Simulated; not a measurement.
**CrGe2As4 bilayer (AB) in a perpendicular field**

Aim: how the CrGe2As4 bilayer (AB) screens a field along its normal, and what the field does to its bands. A positive field points along +c.

Program: an electronic-structure code. Level of theory: plane-wave DFT, PBE-D3(BJ), built-in PAW. Results are calculated unless marked as measured.

## 1. Starting point

The cell holds 14 atoms: 8 As, 4 Ge and 2 Cr. Its edges and angles: a = 3.730 Å, b = 3.730 Å, c = 71.357 Å, α = 90.0°, β = 90.0°, γ = 120.0°. Regions: layer 1: CrGe2As4, 7 atoms (4 As, 2 Ge and 1 Cr); layer 2: CrGe2As4, 7 atoms (4 As, 2 Ge and 1 Cr). Vacuum lies along c.

## 2. Relaxing the slab

The starting cell is a guess, so the in-plane lattice and the atoms are relaxed first, with the slab cut off from its images along the normal.

Input file input.yaml:

```yaml
crystal:
  lattice:
    - [3.73, 0.0, 0.0]
    - [-1.865, 3.2302747561, 0.0]
    - [0.0, 0.0, 71.3566666316]
  atoms:
    - { symbol: As, position: [0.0, 0.0, 0.3587611531] }
    - { symbol: Ge, position: [0.3333333333, 0.6666666667, 0.3708553089] }
    - { symbol: As, position: [0.3333333333, 0.6666666667, 0.4033680384] }
    - { symbol: Cr, position: [0.0, 0.0, 0.4188699959], spin: 1.0 }
    - { symbol: As, position: [0.3333333333, 0.6666666667, 0.4343719533] }
    - { symbol: Ge, position: [0.3333333333, 0.6666666667, 0.4668846828] }
    - { symbol: As, position: [0.0, 0.0, 0.4789788387] }
    - { symbol: As, position: [0.3333333333, 0.6666666667, 0.5210211613] }
    - { symbol: Ge, position: [0.6666666667, 0.3333333333, 0.5331153172] }
    - { symbol: As, position: [0.6666666667, 0.3333333333, 0.5656280467] }
    - { symbol: Cr, position: [0.3333333333, 0.6666666667, 0.5811300041], spin: -1.0 }
    - { symbol: As, position: [0.6666666667, 0.3333333333, 0.5966319616] }
    - { symbol: Ge, position: [0.6666666667, 0.3333333333, 0.6291446911] }
    - { symbol: As, position: [0.3333333333, 0.6666666667, 0.6412388469] }
  periodic: [true, true, false]
magnetization:
  spin_polarized: true
kpoints:
  mp_grid: { grid: [12, 12, 1] }
hamiltonian:
  xc: pbe
  dispersion: d3bj
scf:
  occupations: { method: fermi_dirac, width: 0.05 }
  convergence: { dr2_threshold: 1.0e-09 }
relax:
  f_tol: 0.004
  max_steps: 90
  cell: {}
output:
  write_potential: true
  write_density: true
  volumetric_format: npy
```

On the command line:

```
$ dft run input.yaml --threads 4 --pin off --max-ram 12288MiB --backend cpu --events-out ev --progress --plain --runs-dir out
```

Numbers of over 12 decimals in the logs are rounded to 6 here.

The program printed:

```text
Warning: relax.cell: scf.convergence.dr2_threshold = 1e-9 eV is looser than the 1.53943503307e-10 eV advised for a relaxation that steers and ends on the stress (1e-10 eV for each atom of the cell: 14, times the square of relax.cell.stress_2d_tol = 0.05 N/m over 30.2 Å (the atoms' height at the walk's start and 5 Å past either face), 1.658e-2 GPa, over a crystal's default 0.05). What an SCF threshold leaves in a stress goes as its square root, and in the free energy as the threshold itself, and one threshold admits the most on a small cell: [figures from the program's tests cut] Set scf.convergence.dr2_threshold to 1.53943503307e-10 eV or tighter. [rest of the remark cut]
Engine: dft, x86_64-unknown-linux-gnu
Pseudopotentials: kind: paw
Pseudopotential: As, paw, valence charge 15, recommended cutoff 420 eV (normal), As.paw
Pseudopotential: Ge, paw, valence charge 14, recommended cutoff 420 eV (normal), Ge.paw
Pseudopotential: Cr, paw, valence charge 14, recommended cutoff 420 eV (normal), Cr.paw
Functional definition: PBE
  parameter kappa = 0.804
  parameter beta = 0.066725
  exchange = pbe_x(kappa = kappa, mu = beta*pi^2/3)
  correlation = pbe_c(beta = beta)
Crystal: 14 atoms, lattice volume = 859.771 Å³
Basis set: ecut = 420 eV, 16895 PW (Γ), exchange–correlation on 50×50×960 points (8 copies of the dense FFT grid, shifted against one another)
Bands: 124, of which v1, the nominal top of the filled ones, is band 102 counted from 1 (101 counted from 0)
Symmetry: 6 space group operations
Space group: P3m1 (ITA 156), of the structure as read, at distance tolerance 9.5e-5 Å
Magnetic group: BNS 156.49 (UNI 1279), of the structure as read, at distance tolerance 9.5e-5 Å
k-points: 19 of 144 (time reversal used)
Non-local potential: As, projectors of the file, l = 0: 2, l = 1: 2, l = 2: 3, l = 3: 1
Non-local potential: Ge, projectors of the file, l = 0: 2, l = 1: 2, l = 2: 3, l = 3: 1
Non-local potential: Cr, projectors of the file, l = 0: 3, l = 1: 2, l = 2: 3, l = 3: 1
PAW form: soft (Blöchl's): semilocal exchange-correlation on the pseudo side does not see the compensation charge
PAW one-centre angular grid: As, 590 points (default); XC on 64 Gauss nodes
PAW one-centre angular grid: Ge, 590 points (default); XC on 64 Gauss nodes
PAW one-centre angular grid: Cr, 590 points (default); XC on 64 Gauss nodes
Initial density: superposition of atomic densities (neutral atoms: chi_scale 0, normalization atom)
Starting moments: Σ|m| = 2 μB on 2 of 14 sites
Starting magnetic order: compensated ferrimagnet; no operation exchanges its spin sublattices
Initial wavefunctions: pseudopotential atomic-orbital guess
Functional: x = pbe(κ = 0.804, μ = 0.219515), c = pbe(β = 0.066725)
SCF iter   1: F=—  HF=-62788.880529 eV  |F-HF|=—  |Δ(HF+E_count)|=         —  Δρ=2.16e-2 (↑2.16e-2 ↓2.16e-2)  dr2=1.70e1  dr2_m=1.15e-1  M=0.001 μB ∫|m|=2.006 μB  β_m=0.30  ethr=3.10e-3  ⟨swp⟩=10.1  Hψ=21867  notcnv=0  defer=112
Mixer restart at iter 1: flushing history
preconditioner: auto → LDOS  [metal: Δε(μ)=0.083 eV  Ē_g=9.099 eV  σ=0.050 eV  W_gap=0.34  n_scr=174 (ndim 8)  ℏωp=10.4 eV  f_vac=0.667  D(μ)=3.81/eV (n_scr^D=20)]
spin=Collinear: LDOS preconditioning applied to the charge; magnetization (m = ρ↑ − ρ↓) channel mixes plain (no charge-response kernel on spin).
SCF iter   2: F=—  HF=-62785.411090 eV  |F-HF|=—  |Δ(HF+E_count)|=    3.47e0  Δρ=1.03e-2 (↑1.02e-2 ↓1.03e-2)  dr2=3.29e0  dr2_m=8.66e-2  M=-0.002 μB ∫|m|=2.125 μB  β_m=0.41  ethr=3.10e-3  ⟨swp⟩=3.7  Hψ=10625  notcnv=0  defer=455
SCF iter   3: F=—  HF=-62784.830032 eV  |F-HF|=—  |Δ(HF+E_count)|=   5.81e-1  Δρ=4.12e-3 (↑4.11e-3 ↓4.12e-3)  dr2=3.15e-1  dr2_m=3.98e-2  M=-0.003 μB ∫|m|=2.227 μB  β_m=0.57  ethr=1.61e-3  ⟨swp⟩=2.7  Hψ=6332  notcnv=0  defer=430
SCF iter   4: F=—  HF=-62784.860187 eV  |F-HF|=—  |Δ(HF+E_count)|=   3.02e-2  Δρ=1.03e-3 (↑1.00e-3 ↓1.03e-3)  dr2=1.13e-2  dr2_m=5.16e-3  M=-0.003 μB ∫|m|=2.344 μB  β_m=0.63  ethr=1.54e-4  ⟨swp⟩=3.3  Hψ=10924  notcnv=0  defer=406
SCF iter   5: F=—  HF=-62785.595624 eV  |F-HF|=—  |Δ(HF+E_count)|=         —  Δρ=1.87e-2 (↑1.87e-2 ↓1.87e-2)  dr2=5.74e-2  dr2_m=2.73e0  M=-0.003 μB ∫|m|=4.949 μB  β_m=1.00  ethr=5.55e-6  ⟨swp⟩=3.2  Hψ=10240  notcnv=0  defer=406  κ⁻¹=5.3e-4(r=3)
SCF iter   6: F=—  HF=-62784.984199 eV  |F-HF|=—  |Δ(HF+E_count)|=         —  Δρ=3.71e-3 (↑3.71e-3 ↓3.68e-3)  dr2=2.86e-1  dr2_m=5.75e-2  M=-0.005 μB ∫|m|=5.403 μB  β_m=0.63  ethr=2.45e-5  ⟨swp⟩=4.1  Hψ=11077  notcnv=0  defer=406
SCF iter   7: F=—  HF=-62784.956466 eV  |F-HF|=—  |Δ(HF+E_count)|=   2.77e-2  Δρ=4.70e-4 (↑4.60e-4 ↓4.70e-4)  dr2=3.42e-3  dr2_m=6.80e-4  M=-0.006 μB ∫|m|=5.362 μB  β_m=0.65  ethr=2.45e-5  ⟨swp⟩=3.7  Hψ=10932  notcnv=0  defer=405
SCF iter   8: F=—  HF=-62784.960095 eV  |F-HF|=—  |Δ(HF+E_count)|=   3.63e-3  Δρ=1.99e-4 (↑1.93e-4 ↓1.99e-4)  dr2=4.05e-4  dr2_m=2.08e-4  M=-0.006 μB ∫|m|=5.388 μB  β_m=0.70  ethr=1.68e-6  ⟨swp⟩=3.2  Hψ=9749  notcnv=0  defer=405
SCF iter   9: F=—  HF=-62784.960792 eV  |F-HF|=—  |Δ(HF+E_count)|=   6.96e-4  Δρ=1.24e-4 (↑1.24e-4 ↓1.19e-4)  dr2=4.95e-5  dr2_m=1.08e-4  M=-0.006 μB ∫|m|=5.407 μB  β_m=0.77  ethr=1.99e-7  ⟨swp⟩=3.1  Hψ=9963  notcnv=0  defer=405
SCF iter  10: F=—  HF=-62784.960859 eV  |F-HF|=—  |Δ(HF+E_count)|=   6.77e-5  Δρ=5.62e-5 (↑5.53e-5 ↓5.62e-5)  dr2=1.50e-5  dr2_m=2.35e-5  M=-0.006 μB ∫|m|=5.416 μB  β_m=0.89  ethr=2.43e-8  ⟨swp⟩=3.8  Hψ=10315  notcnv=0  defer=405
SCF iter  11: F=—  HF=-62784.960861 eV  |F-HF|=—  |Δ(HF+E_count)|=   1.89e-6  Δρ=9.47e-6 (↑9.47e-6 ↓8.37e-6)  dr2=8.30e-7  dr2_m=5.10e-7  M=-0.006 μB ∫|m|=5.420 μB  β_m=0.83  ethr=7.37e-9  ⟨swp⟩=3.0  Hψ=9562  notcnv=0  defer=405
SCF iter  12: F=—  HF=-62784.960861 eV  |F-HF|=—  |Δ(HF+E_count)|=   6.97e-8  Δρ=2.40e-6 (↑2.31e-6 ↓2.40e-6)  dr2=1.99e-7  dr2_m=1.37e-8  M=-0.006 μB ∫|m|=5.421 μB  β_m=0.74  ethr=4.07e-10  ⟨swp⟩=3.7  Hψ=10488  notcnv=0  defer=405
SCF iter  13: F=—  HF=-62784.960861 eV  |F-HF|=—  |Δ(HF+E_count)|=   2.45e-8  Δρ=1.10e-6 (↑9.50e-7 ↓1.10e-6)  dr2=2.52e-8  dr2_m=3.71e-9  M=-0.006 μB ∫|m|=5.421 μB  β_m=0.79  ethr=9.75e-11  ⟨swp⟩=3.0  Hψ=9572  notcnv=0  defer=405
SCF iter  14: F=—  HF=-62784.960861 eV  |F-HF|=—  |Δ(HF+E_count)|=   5.52e-8  Δρ=2.30e-7 (↑1.93e-7 ↓2.30e-7)  dr2=6.75e-10  dr2_m=2.11e-10  M=-0.006 μB ∫|m|=5.421 μB  β_m=0.77  ethr=1.23e-11  ⟨swp⟩=3.1  Hψ=10468  notcnv=0  defer=405
[...]
SCF iter   4: F=—  HF=-62789.354862 eV  |F-HF|=—  |Δ(HF+E_count)|=   6.10e-8  Δρ=5.32e-7 (↑5.28e-7 ↓5.32e-7)  dr2=2.45e-8  dr2_m=9.82e-10  M=0.013 μB ∫|m|=5.511 μB  β_m=0.51  ethr=2.42e-11  ⟨swp⟩=3.1  Hψ=7730  notcnv=0
SCF iter   5: F=—  HF=-62789.354862 eV  |F-HF|=—  |Δ(HF+E_count)|=   3.83e-9  Δρ=3.06e-7 (↑3.05e-7 ↓3.06e-7)  dr2=1.28e-9  dr2_m=5.38e-10  M=0.013 μB ∫|m|=5.511 μB  β_m=0.57  ethr=1.20e-11  ⟨swp⟩=2.8  Hψ=6178  notcnv=0
SCF iter   6: F=—  HF=-62789.354862 eV  |F-HF|=—  |Δ(HF+E_count)|=   3.39e-9  Δρ=1.23e-7 (↑1.23e-7 ↓1.18e-7)  dr2=2.62e-10  dr2_m=8.45e-11  M=0.013 μB ∫|m|=5.511 μB  β_m=0.60  ethr=1.00e-12  ⟨swp⟩=3.0  Hψ=8064  notcnv=0
SCF iter   7: F=-62789.354862 eV  HF=-62789.354862 eV  |F-HF|=1.39e-9  |Δ(HF+E_count)|=   3.19e-9  Δρ=4.29e-8 (↑4.29e-8 ↓3.41e-8)  dr2=1.35e-10  dr2_m=6.67e-12  M=0.013 μB ∫|m|=5.511 μB  ethr=1.00e-12  ⟨swp⟩=9.9  Hψ=29419  notcnv=0
WARN: dispersion: an atom stands within reach of a switch of its C6 between two reference coordination numbers of its element: through that C6 alone, e_disp changes by 0.025 eV or more while the distances to its neighbours run over a stretch of 0.05 Å that contains this geometry (sites counted from 0 in the run's list of atoms or, in a supercell that it derives, in that cell's: here a list of 14) — site 3 (Cr): coordination number 6.056 (about 5.91 to 6.20 with every neighbour 0.05 Å farther or nearer), switch near 6.223 between the references 1.827 (weight 1.00) and 10.619 (weight 0.00), e_disp changing by some 0.04 eV; [rest of the remark cut]
SCF 12 converged in 7 iterations: F = -62789.354862 eV  dr2 = 1.35e-10
relax step  12: F+E_penalty+E_count = -62789.35486210 eV  Δ(F+E_penalty+E_count) = +1.536e-3 eV  max|allowed force component| = 2.909e-3 eV/Å  Δτ_max = 0.0000 Å  P = -0.026 N/m  Ω = 832.991 Å³  fix = [c, alpha, beta]  reactions: c -0.000 N/m  stress off target by 2.63e-2 N/m on what of the cell is left free  SCF on the basis re-selected at this cell (its energy is not comparable with the rows above)  (7 SCF iters)
basis re-selected at this cell: Δ(F+E_penalty+E_count) = +1.536e-3 eV, ΔP = -0.017 N/m vs the last step (what re-selecting the basis moved, of the pressure what is left beyond the Pulay correction that the steps carried, after the strain that the cell walked since its last selection, with what the two solves' SCF thresholds leave and, on support functions, any second-order correction that the steps lacked; it is no m [...]
WARN: The output density's exchange-correlation potential varies sharply where the density is thin. Do not read a vacuum level from v_tot or v_xc, or from such a field of the output density. On a cell that repeats whose density bears no net charge and no dipole along the vacuum's axis use v_es (v_loc + v_h of the components); under efield.dipole_correction with no amplitude use v_es + v_field, which holds any externa [...]
dispersion: the relaxed geometry stands within reach of a switch of an atom's C6, across which e_disp changes (each atom's share, over what another start of this relaxation can change, by strains that relax.cell.fix and crystal.periodic leave, which move a neighbour at the mean distance by 0.05 Å at the most, and each atom moved with its periodic images by 0.025 Å at the most, and none along a coordinate that relax.c [...]
SCF converged after 7 iterations
Magnetization: 0.0132 μB (102.0066 up, 101.9934 down)
Absolute magnetization: 5.4957 μB (∫|ρ↑−ρ↓|, with the PAW one-centre terms)
Spin contamination: 2.2096 ħ² per cell (⟨S²⟩ above its minimum at these occupations)
Per-site moments (μB) at R_I (Å): [(-0.00670768, 1.000747), (0.00873349, 1.000747), (-0.114399, 1.008719), (2.064040, 1.037118), (-0.112163, 1.008044), (0.00970319, 1.001699), (-0.00614257, 1.001699), (0.00742597, 1.000393), (-0.00915869, 1.000393), (0.113160, 1.008825), (-2.057847, 1.037560), (0.114441, 1.008757), (-0.00849771, 1.000767), (0.0070668, 1.000767)]
Free energy (F): -62789.354862 eV
Harris-Foulkes:  -62789.354862 eV  (|F-HF|=1.39e-9)
Internal energy: -62789.334377 eV  (E = F + TS)
E sigma→0 (E₀):  -62789.344619 eV
Entropy (-TS):   -0.020486 eV (-1.463 meV/atom)
Fermi energy:    -4.800787 eV
--- Per-component energies (eV) ---
  E_band       = -5944.309883
  E_kinetic    = 1956.491328
  E_local      = -3076873.842504  (includes V_loc(G=0)·N_el)
  E_nonlocal   = -3526.526586
  E_hartree    = 1536812.589937
  E_xc         = -1214.566783
  E_vxc        = -1247.428136  (∫ρ·V_xc dr)
  E_paw        = -25154.319465  (= ΣΔE_a)
  E_vpaw       = 121.803669  (= ΣTr[D̂ρ^β])
  E_aug_tail   = 0.001860  (compensation charges beyond the density's cutoff)
  E_ewald      = 1505216.036103
  E_disp       = -5.198266  (pairwise vdW)
  E_smearing   = -0.020486  (= −TS)
  E_closure    = -0.000000  (closes the sum)
  Σ components = -62789.354862   (vs F -62789.354862, Δ=0.00e0)
--- Forces (eV/Å), atoms counted from 1 ---
  atom   1  As     0.00000000     0.00000000     0.00014822
  atom   2  Ge    -0.00000000     0.00000000     0.00061619
  atom   3  As    -0.00000000     0.00000000    -0.00266589
  atom   4  Cr     0.00000000     0.00000000    -0.00005965
  atom   5  As     0.00000000     0.00000000     0.00229150
  atom   6  Ge    -0.00000000     0.00000000     0.00040725
  atom   7  As     0.00000000     0.00000000    -0.00021182
  atom   8  As     0.00000000     0.00000000    -0.00112203
  atom   9  Ge    -0.00000000     0.00000000     0.00053736
  atom  10  As    -0.00000000     0.00000000    -0.00212003
  atom  11  Cr     0.00000000     0.00000000     0.00009707
  atom  12  As    -0.00000000     0.00000000     0.00290949
  atom  13  Ge     0.00000000     0.00000000    -0.00072616
  atom  14  As     0.00000000     0.00000000    -0.00010145
  max |Σ_I F_I| component: 5.72e-8 eV/Å
--- 2D stress c σ (N/m, compression-positive) ---
       -0.026306      -0.000000       0.000000
       -0.000000      -0.026306       0.000000
        0.000000       0.000000      -0.000000
  P = ½ c Tr σ = -0.0263 N/m
--- Band table (eV; the first three rows and the last of 38) ---
  k-point 0 ↑: bands = [... 98 lower, -5.0805, -4.9921, -4.9921, -3.9228, -3.0423, -2.8809, -2.7650, -2.5518, ... 18 higher]
  k-point 1 ↑: bands = [... 98 lower, -5.2562, -5.1249, -5.0026, -3.8224, -3.0429, -2.7713, -2.6929, -2.6207, ... 18 higher]
  k-point 2 ↑: bands = [... 98 lower, -5.6053, -5.4062, -5.1948, -3.9619, -3.7680, -3.3627, -3.1080, -2.9317, ... 18 higher]
  k-point 18 ↓: bands = [... 98 lower, -5.9968, -5.9500, -5.9441, -5.8920, -5.1012, -4.2285, -4.0432, -3.7087, ... 18 higher]
  the weakly bound empty levels are not read free of the cell's end (no_gap_told)
--- Relaxed structure (11 steps of the walk, 11 accepted, 1 SCFs on fresh bases) ---
  F+E_penalty+E_count = -62789.35486210 eV   max|allowed force component| = 2.909e-3 eV/Å   (the final SCF, on the basis selected at the relaxed cell)
  cell:  # Å, volume = 832.9910 Å³
    - [3.671450, -4.333600000611698e-18, 0]
    - [-1.835725, 3.179569, 0]
    - [0, 0, 71.3566666316]
  atoms:
    - { symbol: As, position: [-3.9650822307464303e-17, 1.9825411154136052e-17, 0.340661] }
    - { symbol: Ge, position: [0.333333, 0.666667, 0.357199] }
    - { symbol: As, position: [0.333333, 0.666667, 0.391469] }
    - { symbol: Cr, position: [-3.9650822307464303e-17, 1.9825411154136052e-17, 0.410466] }
    - { symbol: As, position: [0.333333, 0.666667, 0.429414] }
    - { symbol: Ge, position: [0.333333, 0.666667, 0.463661] }
    - { symbol: As, position: [-3.9650822307464303e-17, 1.9825411154136052e-17, 0.480265] }
    - { symbol: As, position: [0.333333, 0.666667, 0.519784] }
    - { symbol: Ge, position: [0.666667, 0.333333, 0.536297] }
    - { symbol: As, position: [0.666667, 0.333333, 0.570570] }
    - { symbol: Cr, position: [0.333333, 0.666667, 0.589546] }
    - { symbol: As, position: [0.666667, 0.333333, 0.608529] }
    - { symbol: Ge, position: [0.666667, 0.333333, 0.642800] }
    - { symbol: As, position: [0.333333, 0.666667, 0.659339] }
```

The job ended after 9.8 min (4 threads of AMD EPYC 9R45 (Zen 5), shared host; peak memory 4.2 GiB; 39 min of CPU time).

Step by step:

| step | energy less that of the first step (eV) | largest force component (eV/Å) | volume (Å³) |
| --- | --- | --- | --- |
| 1 | 0.0000 | 4.5401 | 859.77 |
| 2 | -2.5878 | 1.5679 | 886.29 |
| 3 | -3.4904 | 0.7704 | 868.94 |
| 4 | -3.8972 | 0.5172 | 862.24 |
| 5 | -4.1673 | 0.2837 | 851.07 |
| 6 | -4.3151 | 0.1733 | 843.69 |
| 7 | -4.3837 | 0.0561 | 835.42 |
| 8 | -4.3944 | 0.0494 | 833.14 |
| 9 | -4.3954 | 0.0146 | 833.38 |
| 10 | -4.3955 | 0.0095 | 832.96 |
| 11 | -4.3955 | 0.0028 | 832.99 |
| 12* | -4.3940 | 0.0029 | 832.99 |

Relaxation steps marked * repeat the geometry before them on a plane-wave basis chosen anew for their cell, so energy and pressure can jump there.

The run keeps the 6 symmetry operations that it works with, so distortions that break them were not tested.

| cell as run | before | after | change |
| --- | --- | --- | --- |
| a (Å) | 3.730 | 3.671 | -1.6 % |
| b (Å) | 3.730 | 3.671 | -1.6 % |

The atoms that moved most (Å, along periodic axes as changes of fractional coordinates times the final cell, across vacuum about the mean position):

| atom | dx | dy | dz | length |
| --- | --- | --- | --- | --- |
| As14 | 0.000 | 0.000 | 1.292 | 1.292 |
| As1 | 0.000 | 0.000 | -1.292 | 1.292 |
| Ge2 | 0.000 | 0.000 | -0.974 | 0.974 |
| Ge13 | 0.000 | 0.000 | 0.974 | 0.974 |
| As3 | 0.000 | 0.000 | -0.849 | 0.849 |
| As12 | 0.000 | 0.000 | 0.849 | 0.849 |
| Cr11 | 0.000 | 0.000 | 0.601 | 0.601 |
| Cr4 | 0.000 | 0.000 | -0.600 | 0.600 |

Final coordinates:

```cif
data_structure
_symmetry_space_group_name_H-M 'P 1'
_symmetry_Int_Tables_number 1
_cell_length_a 3.6714
_cell_length_b 3.6714
_cell_length_c 71.3567
_cell_angle_alpha 90.000
_cell_angle_beta 90.000
_cell_angle_gamma 120.000
_cell_volume 832.99
loop_
_atom_site_label
_atom_site_type_symbol
_atom_site_fract_x
_atom_site_fract_y
_atom_site_fract_z
_atom_site_occupancy
As1 As 0.00000 0.00000 0.34066 1
Ge2 Ge 0.33333 0.66667 0.35720 1
As3 As 0.33333 0.66667 0.39147 1
Cr4 Cr 0.00000 0.00000 0.41047 1
As5 As 0.33333 0.66667 0.42941 1
Ge6 Ge 0.33333 0.66667 0.46366 1
As7 As 0.00000 0.00000 0.48027 1
As8 As 0.33333 0.66667 0.51978 1
Ge9 Ge 0.66667 0.33333 0.53630 1
As10 As 0.66667 0.33333 0.57057 1
Cr11 Cr 0.33333 0.66667 0.58955 1
As12 As 0.66667 0.33333 0.60853 1
Ge13 Ge 0.66667 0.33333 0.64280 1
As14 As 0.33333 0.66667 0.65934 1
```

This step gave:

```yaml
energy_at_zero_smearing: -62789.3446 eV
total_moment: 0.01315 μB
```

Site moment by atom:

| atom | site moment (μB) |
| --- | --- |
| As1 | -0.01 |
| Ge2 | 0.01 |
| As3 | -0.11 |
| Cr4 | 2.06 |
| As5 | -0.11 |
| Ge6 | 0.01 |
| As7 | -0.01 |
| As8 | 0.01 |
| Ge9 | -0.01 |
| As10 | 0.11 |
| Cr11 | -2.06 |
| As12 | 0.11 |
| Ge13 | -0.01 |
| As14 | 0.01 |

The lattice constant a goes from 3.730 to 3.671 Å.

(Part 1 of 3 ends here.)

[Logs are printed without paths, hosts, clocks, repeated set-up lines and the standing remarks that a program may print on its own settings, such as how far it seeks lower states.]

[Hosts, paths, dates, database ids (printed as entryN), source tags and the programs' standing remarks are cut or masked in the printed files.]

[Maps of the electrostatic potential energy from the program leave out the sawtooth potential of an applied field or a dipole correction, so their vacuum need not be flat; planar profiles and work functions include it.]
